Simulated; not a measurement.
# 3-layer 1T-SrBrI (AA) in a perpendicular field

What dipole does a perpendicular field induce in the 3-layer 1T-SrBrI (AA), and does the gap follow? A positive field points along +c.

Method: plane-wave DFT, PBE-D3(BJ), built-in PAW.

## 1. Set-up

The cell holds 9 atoms: 3 I, 3 Sr and 3 Br. Its edges and angles: a = 4.390 Å, b = 4.390 Å, c = 66.771 Å, α = 90.0°, β = 90.0°, γ = 120.0°. Regions: layer 1: 1T-SrBrI, 3 atoms (1 I, 1 Sr and 1 Br); layer 2: 1T-SrBrI, 3 atoms (1 I, 1 Sr and 1 Br); layer 3: 1T-SrBrI, 3 atoms (1 I, 1 Sr and 1 Br). Vacuum lies along c.

## 2. Relaxation

The starting cell is a guess, so the in-plane lattice and the atoms are relaxed first, with the slab cut off from its images along the normal.

Contents of input.yaml:

```yaml
crystal:
  lattice:
    - [4.390315, 0.0, 0.0]
    - [-2.1951575, 3.8021243206, 0.0]
    - [0.0, 0.0, 66.7714121614]
  atoms:
    - { symbol: I, position: [0.6666666667, 0.3333333333, 0.3661746728] }
    - { symbol: Sr, position: [0.0, 0.0, 0.3969364682] }
    - { symbol: Br, position: [0.3333333333, 0.6666666667, 0.4229425409] }
    - { symbol: I, position: [0.6666666667, 0.3333333333, 0.471616066] }
    - { symbol: Sr, position: [0.0, 0.0, 0.5023778613] }
    - { symbol: Br, position: [0.3333333333, 0.6666666667, 0.528383934] }
    - { symbol: I, position: [0.6666666667, 0.3333333333, 0.5770574591] }
    - { symbol: Sr, position: [0.0, 0.0, 0.6078192544] }
    - { symbol: Br, position: [0.3333333333, 0.6666666667, 0.6338253272] }
  periodic: [true, true, false]
kpoints:
  mp_grid: { grid: [12, 12, 1] }
hamiltonian:
  xc: pbe
  dispersion: d3bj
scf:
  occupations: { method: fermi_dirac, width: 0.05 }
  convergence: { dr2_threshold: 1.0e-09 }
relax:
  f_tol: 0.004
  max_steps: 90
  cell: {}
output:
  write_potential: true
  write_density: true
  volumetric_format: npy
```

On the command line:

```bash
$ dft run input.yaml --threads 4 --pin off --max-ram 12288MiB --backend cpu --events-out ev --progress --plain --runs-dir out
```

Numbers of over 12 decimals in the logs are rounded to 6 here.

Output:

```text
Warning: relax.cell: scf.convergence.dr2_threshold = 1e-9 eV is looser than the 1.15857609153e-10 eV advised for a relaxation that steers and ends on the stress (1e-10 eV for each atom of the cell: 9, times the square of relax.cell.stress_2d_tol = 0.05 N/m over 27.9 Å (the atoms' height at the walk's start and 5 Å past either face), 1.794e-2 GPa, over a crystal's default 0.05). What an SCF threshold leaves in a stress goes as its square root, and in the free energy as the threshold itself, and one threshold admits the most on a small cell: [figures from the program's tests cut] Set scf.convergence.dr2_threshold to 1.15857609153e-10 eV or tighter. [rest of the remark cut]
Engine: dft, x86_64-unknown-linux-gnu
Pseudopotentials: kind: paw
Pseudopotential: I, paw, valence charge 17, recommended cutoff 420 eV (normal), I.paw
Pseudopotential: Sr, paw, valence charge 10, recommended cutoff 420 eV (normal), Sr.paw
Pseudopotential: Br, paw, valence charge 7, recommended cutoff 420 eV (normal), Br.paw
Functional definition: PBE
  parameter kappa = 0.804
  parameter beta = 0.066725
  exchange = pbe_x(kappa = kappa, mu = beta*pi^2/3)
  correlation = pbe_c(beta = beta)
Crystal: 9 atoms, lattice volume = 1114.583 Å³
Basis set: ecut = 420 eV, 21961 PW (Γ), exchange–correlation on 60×60×900 points (8 copies of the dense FFT grid, shifted against one another)
Bands: 62, of which v1, the nominal top of the filled ones, is band 51 counted from 1 (50 counted from 0)
Symmetry: 6 space group operations
Space group: P3m1 (ITA 156), of the structure as read, at distance tolerance 1.0e-4 Å
k-points: 19 of 144 (time reversal used)
Non-local potential: I, projectors of the file, l = 0: 2, l = 1: 2, l = 2: 2, l = 3: 2
Non-local potential: Sr, projectors of the file, l = 0: 3, l = 1: 2, l = 2: 2
Non-local potential: Br, projectors of the file, l = 0: 2, l = 1: 2, l = 2: 2
PAW form: soft (Blöchl's): semilocal exchange-correlation on the pseudo side does not see the compensation charge
PAW one-centre angular grid: I, 590 points (default); XC on 64 Gauss nodes
PAW one-centre angular grid: Sr, 110 points (default); XC on 64 Gauss nodes
PAW one-centre angular grid: Br, 110 points (default); XC on 64 Gauss nodes
Initial density: superposition of atomic densities (neutral atoms: chi_scale 0, normalization atom), corrected by the library's trained network
Initial wavefunctions: pseudopotential atomic-orbital guess
Functional: x = pbe(κ = 0.804, μ = 0.219515), c = pbe(β = 0.066725)
SCF iter   1: F=—  HF=-41539.881328 eV  |F-HF|=—  |Δ(HF+E_count)|=         —  Δρ=3.82e-4  dr2=6.44e-3  ethr=1.77e-3  ⟨swp⟩=24.9  Hψ=10647  notcnv=0  defer=10
preconditioner: auto → Resta (q_TF=auto, 1.831 Å⁻¹)  ε∞=1.7  [insulator: Δε(μ)=3.626 eV  Ē_g=9.398 eV  σ=0.050 eV  W_gap=1.00  n_scr=140 (ndim 8)  ℏωp=7.7 eV  f_vac=0.680  D(μ)=0.00/eV (n_scr^D=0)  ε∞_Penn≈1.7  vacuum switching on, ρ_ref=6.4e-3 e/Å³]
SCF iter   2: F=—  HF=-41539.888316 eV  |F-HF|=—  |Δ(HF+E_count)|=   6.99e-3  Δρ=2.00e-4  dr2=1.07e-3  ethr=6.31e-6  ⟨swp⟩=4.1  Hψ=3418  notcnv=0  defer=81
SCF iter   3: F=—  HF=-41539.888547 eV  |F-HF|=—  |Δ(HF+E_count)|=   2.31e-4  Δρ=1.02e-4  dr2=1.74e-4  ethr=1.05e-6  ⟨swp⟩=3.5  Hψ=2296  notcnv=0  defer=81
SCF iter   4: F=—  HF=-41539.888798 eV  |F-HF|=—  |Δ(HF+E_count)|=   2.51e-4  Δρ=3.97e-5  dr2=4.00e-5  ethr=1.71e-7  ⟨swp⟩=3.2  Hψ=2140  notcnv=0  defer=81
SCF iter   5: F=—  HF=-41539.888836 eV  |F-HF|=—  |Δ(HF+E_count)|=   3.84e-5  Δρ=1.23e-5  dr2=1.71e-6  ethr=3.92e-8  ⟨swp⟩=2.5  Hψ=1618  notcnv=0  defer=81
SCF iter   6: F=—  HF=-41539.889163 eV  |F-HF|=—  |Δ(HF+E_count)|=   3.27e-4  Δρ=4.32e-6  dr2=2.91e-7  ethr=1.67e-9  ⟨swp⟩=2.8  Hψ=2388  notcnv=0  defer=82
SCF iter   7: F=—  HF=-41539.889163 eV  |F-HF|=—  |Δ(HF+E_count)|=   2.46e-7  Δρ=1.46e-6  dr2=4.82e-8  ethr=2.85e-10  ⟨swp⟩=2.7  Hψ=2263  notcnv=0  defer=82
SCF iter   8: F=—  HF=-41539.889163 eV  |F-HF|=—  |Δ(HF+E_count)|=   7.08e-8  Δρ=6.07e-7  dr2=1.78e-8  ethr=4.72e-11  ⟨swp⟩=3.3  Hψ=2217  notcnv=0  defer=82
SCF iter   9: F=-41539.889163 eV  HF=-41539.889163 eV  |F-HF|=2.06e-9  |Δ(HF+E_count)|=   7.55e-9  Δρ=2.06e-7  dr2=5.40e-10  ethr=1.00e-12  ⟨swp⟩=11.1  Hψ=9754  notcnv=0
SCF 1 converged in 9 iterations: F = -41539.889163 eV  dr2 = 5.40e-10
  greatest PAW one-centre occupation: 0.999 electrons in one spin orbital (limit 2), on the I atom at site 3 (counted from 0), in its partial waves of l = 2
relax step   1: F+E_penalty+E_count = -41539.88916339 eV  Δ(F+E_penalty+E_count) = +0.000e0 eV  max|allowed force component| = 3.150e-1 eV/Å  Δτ_max = 0.0000 Å  P = +1.971 N/m  Ω = 1114.583 Å³  fix = [c, alpha, beta]  reactions: c +0.000 N/m  (9 SCF iters, accepted)
Crystal: 9 atoms, lattice volume = 1156.654 Å³
Basis set: ecut = 420 eV, 22681 PW (Γ), exchange–correlation on 60×60×900 points (8 copies of the dense FFT grid, shifted against one another)
Initial density: handed on by an earlier stage of this run
Initial wavefunctions: those handed on with the density
iter 1 solved again at ethr=7.54e-5 eV; its pass at ethr=3.10e-3 eV (dr2=7.70e-2 eV) is discarded
SCF iter   1: F=—  HF=-41540.067122 eV  |F-HF|=—  |Δ(HF+E_count)|=         —  Δρ=2.00e-3  dr2=7.75e-2  ethr=7.54e-5  ⟨swp⟩=4.5  Hψ=8968  notcnv=0  defer=1
preconditioner: auto → Resta (q_TF=auto, 1.820 Å⁻¹)  ε∞=1.6  [insulator: Δε(μ)=3.923 eV  Ē_g=9.441 eV  σ=0.050 eV  W_gap=1.00  n_scr=140 (ndim 8)  ℏωp=7.6 eV  f_vac=0.686  D(μ)=0.00/eV (n_scr^D=0)  ε∞_Penn≈1.6  vacuum switching on, ρ_ref=6.5e-3 e/Å³]
SCF iter   2: F=—  HF=-41540.053421 eV  |F-HF|=—  |Δ(HF+E_count)|=   1.37e-2  Δρ=9.05e-4  dr2=8.35e-3  ethr=7.54e-5  ⟨swp⟩=4.3  Hψ=2837  notcnv=0  defer=63
SCF iter   3: F=—  HF=-41540.053525 eV  |F-HF|=—  |Δ(HF+E_count)|=   1.04e-4  Δρ=4.08e-4  dr2=2.00e-3  ethr=8.19e-6  ⟨swp⟩=2.8  Hψ=1806  notcnv=0  defer=60
SCF iter   4: F=—  HF=-41540.053980 eV  |F-HF|=—  |Δ(HF+E_count)|=   4.55e-4  Δρ=9.38e-5  dr2=5.13e-4  ethr=1.96e-6  ⟨swp⟩=2.7  Hψ=1846  notcnv=0  defer=60
SCF iter   5: F=—  HF=-41540.053893 eV  |F-HF|=—  |Δ(HF+E_count)|=   8.70e-5  Δρ=4.02e-5  dr2=2.18e-5  ethr=5.03e-7  ⟨swp⟩=2.8  Hψ=1849  notcnv=0  defer=60
SCF iter   6: F=—  HF=-41540.053922 eV  |F-HF|=—  |Δ(HF+E_count)|=   2.87e-5  Δρ=1.17e-5  dr2=1.38e-6  ethr=2.14e-8  ⟨swp⟩=2.9  Hψ=2042  notcnv=0  defer=60
SCF iter   7: F=—  HF=-41540.054240 eV  |F-HF|=—  |Δ(HF+E_count)|=   3.18e-4  Δρ=2.60e-6  dr2=1.15e-7  ethr=1.36e-9  ⟨swp⟩=2.9  Hψ=2416  notcnv=0  defer=67
SCF iter   8: F=—  HF=-41540.054240 eV  |F-HF|=—  |Δ(HF+E_count)|=   8.72e-8  Δρ=1.08e-6  dr2=3.40e-8  ethr=1.12e-10  ⟨swp⟩=3.0  Hψ=2344  notcnv=0  defer=67
[...]
relax step   4: F+E_penalty+E_count = -41540.14215203 eV  Δ(F+E_penalty+E_count) = -2.704e-2 eV  max|allowed force component| = 3.656e-2 eV/Å  Δτ_max = 0.1991 Å  P = +0.276 N/m  Ω = 1226.163 Å³  energy of the carried Pulay correction = -1.881e-3 eV  fix = [c, alpha, beta]  reactions: c +0.000 N/m  (10 SCF iters, accepted)
[...]
relax step   5: F+E_penalty+E_count = -41540.14632718 eV  Δ(F+E_penalty+E_count) = -4.175e-3 eV  max|allowed force component| = 6.621e-3 eV/Å  Δτ_max = 0.1282 Å  P = -0.049 N/m  Ω = 1240.132 Å³  energy of the carried Pulay correction = -2.104e-3 eV  fix = [c, alpha, beta]  reactions: c -0.000 N/m  (10 SCF iters, accepted)
[...]
relax step   6: F+E_penalty+E_count = -41540.14641638 eV  Δ(F+E_penalty+E_count) = -8.919e-5 eV  max|allowed force component| = 3.472e-3 eV/Å  Δτ_max = 0.0115 Å  P = -0.029 N/m  Ω = 1239.575 Å³  energy of the carried Pulay correction = -2.095e-3 eV  fix = [c, alpha, beta]  reactions: c -0.000 N/m  (7 SCF iters, accepted)
Basis set: ecut = 420 eV, 24349 PW (Γ), exchange–correlation on 64×64×900 points (8 copies of the dense FFT grid, shifted against one another)
Initial wavefunctions: pseudopotential atomic-orbital guess (no wavefunctions were taken with the density)
iter 1 solved again at ethr=7.36e-7 eV; its pass at ethr=3.10e-3 eV (dr2=7.50e-4 eV) is discarded
SCF iter   1: F=—  HF=-41540.069714 eV  |F-HF|=—  |Δ(HF+E_count)|=         —  Δρ=4.27e-4  dr2=7.61e-5  ethr=7.36e-7  ⟨swp⟩=6.2  Hψ=15216  notcnv=0  defer=1
preconditioner: auto → Resta (q_TF=auto, 1.799 Å⁻¹)  ε∞=1.7  [insulator: Δε(μ)=3.727 eV  Ē_g=8.064 eV  σ=0.050 eV  W_gap=1.00  n_scr=152 (ndim 8)  ℏωp=6.8 eV  f_vac=0.702  D(μ)=0.00/eV (n_scr^D=0)  ε∞_Penn≈1.7  vacuum switching on, ρ_ref=4.7e-3 e/Å³]
SCF iter   2: F=—  HF=-41540.124144 eV  |F-HF|=—  |Δ(HF+E_count)|=   5.44e-2  Δρ=2.14e-4  dr2=1.82e-5  ethr=7.46e-8  ⟨swp⟩=3.5  Hψ=2601  notcnv=0
SCF iter   3: F=—  HF=-41540.142958 eV  |F-HF|=—  |Δ(HF+E_count)|=   1.88e-2  Δρ=8.91e-5  dr2=4.48e-6  ethr=1.78e-8  ⟨swp⟩=3.9  Hψ=2330  notcnv=0
SCF iter   4: F=—  HF=-41540.147971 eV  |F-HF|=—  |Δ(HF+E_count)|=   5.01e-3  Δρ=1.55e-5  dr2=1.29e-6  ethr=4.39e-9  ⟨swp⟩=3.2  Hψ=2197  notcnv=0
SCF iter   5: F=—  HF=-41540.148172 eV  |F-HF|=—  |Δ(HF+E_count)|=   2.01e-4  Δρ=2.30e-6  dr2=9.79e-8  ethr=1.26e-9  ⟨swp⟩=3.1  Hψ=2146  notcnv=0
SCF iter   6: F=—  HF=-41540.148178 eV  |F-HF|=—  |Δ(HF+E_count)|=   6.35e-6  Δρ=5.96e-7  dr2=8.00e-9  ethr=9.60e-11  ⟨swp⟩=2.8  Hψ=1887  notcnv=0
SCF iter   7: F=—  HF=-41540.148178 eV  |F-HF|=—  |Δ(HF+E_count)|=   3.77e-7  Δρ=1.80e-7  dr2=1.17e-9  ethr=7.85e-12  ⟨swp⟩=2.8  Hψ=2141  notcnv=0
SCF iter   8: F=-41540.148178 eV  HF=-41540.148178 eV  |F-HF|=7.28e-12  |Δ(HF+E_count)|=   4.45e-9  Δρ=7.21e-8  dr2=2.06e-10  ethr=1.00e-12  ⟨swp⟩=20.4  Hψ=10363  notcnv=0
SCF 7 converged in 8 iterations: F = -41540.148178 eV  dr2 = 2.06e-10
relax step   7: F+E_penalty+E_count = -41540.14817850 eV  Δ(F+E_penalty+E_count) = -1.762e-3 eV  max|allowed force component| = 3.467e-3 eV/Å  Δτ_max = 0.0000 Å  P = -0.030 N/m  Ω = 1239.575 Å³  fix = [c, alpha, beta]  reactions: c -0.000 N/m  stress off target by 3.01e-2 N/m on what of the cell is left free  SCF on the basis re-selected at this cell (its energy is not comparable with the rows above)  (8 SCF iters)
basis re-selected at this cell: Δ(F+E_penalty+E_count) = -1.762e-3 eV, ΔP = -0.001 N/m vs the last step (what re-selecting the basis moved, of the pressure what is left beyond the Pulay correction that the steps carried, after the strain that the cell walked since its last selection, with what the two solves' SCF thresholds leave and, on support functions, any second-order correction that the steps lacked; it is no measure of the basis error at this ecutwfc). The dense FFT grid was sized anew with the basis: this SCF ran on 32×32×450 points, the steps before it on 30×30×450, so part of this shift can come from that change (see relax.cell in the input reference). [rest of the remark cut]
WARN: The output density's exchange-correlation potential varies sharply where the density is thin. Do not read a vacuum level from v_tot or v_xc, or from such a field of the output density. On a cell that repeats whose density bears no net charge and no dipole along the vacuum's axis use v_es (v_loc + v_h of the components); under efield.dipole_correction with no amplitude use v_es + v_field, which holds any externa [...]
SCF converged after 8 iterations
Free energy (F): -41540.148178 eV
Harris-Foulkes:  -41540.148178 eV  (|F-HF|=7.28e-12)
Internal energy: -41540.148178 eV  (E = F + TS)
E sigma→0 (E₀):  -41540.148178 eV
Fermi energy:    -4.636958 eV
--- Per-component energies (eV) ---
  E_band       = -2647.916312
  E_kinetic    = 1702.605155
  E_local      = -533532.579010  (includes V_loc(G=0)·N_el)
  E_nonlocal   = 546.077095
  E_hartree    = 265615.291994
  E_xc         = -1699.446340
  E_vxc        = -1184.682765  (∫ρ·V_xc dr)
  E_paw        = -29274.562821  (= ΣΔE_a)
  E_vpaw       = -1409.921431  (= ΣTr[D̂ρ^β])
  E_aug_tail   = -0.000014  (compensation charges beyond the density's cutoff)
  E_ewald      = 255104.437005
  E_disp       = -1.971242  (pairwise vdW)
  E_smearing   = -0.000000  (= −TS)
  E_closure    = -0.000000  (closes the sum)
  Σ components = -41540.148178   (vs F -41540.148178, Δ=0.00e0)
--- Forces (eV/Å), atoms counted from 1 ---
  atom   1  I      0.00000000    -0.00000000     0.00085479
  atom   2  Sr     0.00000000     0.00000000    -0.00029494
  atom   3  Br     0.00000000     0.00000000     0.00029707
  atom   4  I      0.00000000    -0.00000000     0.00346705
  atom   5  Sr    -0.00000000     0.00000000    -0.00328158
  atom   6  Br     0.00000000     0.00000000    -0.00020815
  atom   7  I      0.00000000    -0.00000000     0.00192967
  atom   8  Sr    -0.00000000     0.00000000    -0.00223692
  atom   9  Br     0.00000000     0.00000000    -0.00052834
  max |Σ_I F_I| component: 1.36e-6 eV/Å
--- 2D stress c σ (N/m, compression-positive) ---
       -0.030084       0.000000       0.000000
        0.000000      -0.030084       0.000000
        0.000000       0.000000      -0.000000
  P = ½ c Tr σ = -0.0301 N/m
--- Band table (eV; the first three rows and the last of 19) ---
  k-point 0: bands = [... 47 lower, -6.8787, -6.7483, -6.5069, -6.5069, -2.7330, -2.1988 (-2.1988°), -1.8489 (-1.8489°), -1.8489 (-1.8489°), ... 7 higher]
  k-point 1: bands = [... 47 lower, -6.9050, -6.7935, -6.5831, -6.5342, -2.5729, -2.0778 (-2.0778°), -1.9600 (-1.9600°), -1.7659 (-1.7659°), ... 7 higher]
  k-point 2: bands = [... 47 lower, -6.9773, -6.9730, -6.6869, -6.6052, -2.3386, -2.0537 (-2.0537°), -1.9126 (-1.9126°), -1.6657 (-1.6657°), ... 7 higher]
  k-point 18: bands = [... 47 lower, -7.2958, -7.2882, -7.2494, -7.0084, -1.6550, -1.6311, -1.3178, -1.2786, ... 7 higher]
  ° read free of the cell's end (the report's vacuum.weakly_bound_levels)
--- Relaxed structure (6 steps of the walk, 6 accepted, 1 SCFs on fresh bases) ---
  F+E_penalty+E_count = -41540.14817850 eV   max|allowed force component| = 3.467e-3 eV/Å   (the final SCF, on the basis selected at the relaxed cell)
  cell:  # Å, volume = 1239.5752 Å³
    - [4.629945, 0, 0]
    - [-2.314973, 4.009650, 0]
    - [0, 0, 66.7714121614]
  atoms:
    - { symbol: I, position: [0.666667, 0.333333, 0.376815] }
    - { symbol: Sr, position: [1.1717562973317841e-17, 5.2496846996419694e-18, 0.405014] }
    - { symbol: Br, position: [0.333333, 0.666667, 0.427533] }
    - { symbol: I, position: [0.666667, 0.333333, 0.474560] }
    - { symbol: Sr, position: [3.870653858000459e-19, 1.7341244405705664e-19, 0.502645] }
    - { symbol: Br, position: [0.333333, 0.666667, 0.525126] }
    - { symbol: I, position: [0.666667, 0.333333, 0.572153] }
    - { symbol: Sr, position: [-1.0930558699175064e-17, -4.897092244544599e-18, 0.600284] }
    - { symbol: Br, position: [0.333333, 0.666667, 0.623004] }
```

Wall time 4 min (4 threads of Intel Xeon 6975P-C (Granite Rapids), shared host); peak memory 2.8 GiB.

Step by step:

```csv
step,energy less that of the first step (eV),largest force component (eV/Å),volume (Å³)
1,0.0000,0.3150,1114.58
2,-0.1651,0.0336,1156.65
3,-0.2259,0.0676,1194.74
4,-0.2530,0.0366,1226.16
5,-0.2572,0.0066,1240.13
6,-0.2573,0.0035,1239.58
7*,-0.2590,0.0035,1239.58
```

Relaxation steps marked * repeat the geometry before them on a plane-wave basis chosen anew for their cell, so energy and pressure can jump there.

Forces are held to the 6 operations that the run works with; a distortion that breaks them can't arise in this run.

```csv
cell as run,before,after,change
a (Å),4.390,4.630,+5.5 %
b (Å),4.390,4.630,+5.5 %
```

The atoms that moved most (Å, along periodic axes as changes of fractional coordinates times the final cell, across vacuum about the mean position):

```csv
atom,dx,dy,dz,length
Br9,0.000,0.000,-0.723,0.723
I1,0.000,0.000,0.710,0.710
Sr2,0.000,0.000,0.539,0.539
Sr8,0.000,0.000,-0.503,0.503
I7,0.000,0.000,-0.327,0.327
Br3,0.000,0.000,0.307,0.307
Br6,0.000,0.000,-0.218,0.218
I4,0.000,0.000,0.197,0.197
```

Final coordinates:

```cif
data_structure
_symmetry_space_group_name_H-M 'P 1'
_symmetry_Int_Tables_number 1
_cell_length_a 4.6299
_cell_length_b 4.6299
_cell_length_c 66.7714
_cell_angle_alpha 90.000
_cell_angle_beta 90.000
_cell_angle_gamma 120.000
_cell_volume 1239.58
loop_
_atom_site_label
_atom_site_type_symbol
_atom_site_fract_x
_atom_site_fract_y
_atom_site_fract_z
_atom_site_occupancy
I1 I 0.66667 0.33333 0.37681 1
Sr2 Sr 0.00000 0.00000 0.40501 1
Br3 Br 0.33333 0.66667 0.42753 1
I4 I 0.66667 0.33333 0.47456 1
Sr5 Sr 0.00000 0.00000 0.50264 1
Br6 Br 0.33333 0.66667 0.52513 1
I7 I 0.66667 0.33333 0.57215 1
Sr8 Sr 0.00000 0.00000 0.60028 1
Br9 Br 0.33333 0.66667 0.62300 1
```

This step gave:

```yaml
gap_on_the_k_mesh: 3.726 eV
```

The lattice constant a goes from 4.390 to 4.630 Å.

(Continued in part 2 of 3.)

[Logs are printed without paths, hosts, clocks, repeated set-up lines and the standing remarks that a program may print on its own settings, such as how far it seeks lower states.]

[Hosts, paths, dates, database ids (printed as entryN), source tags and the programs' standing remarks are cut or masked in the printed files.]

[Maps of the electrostatic potential energy from the program leave out the sawtooth potential of an applied field or a dipole correction, so their vacuum need not be flat; planar profiles and work functions include it.]
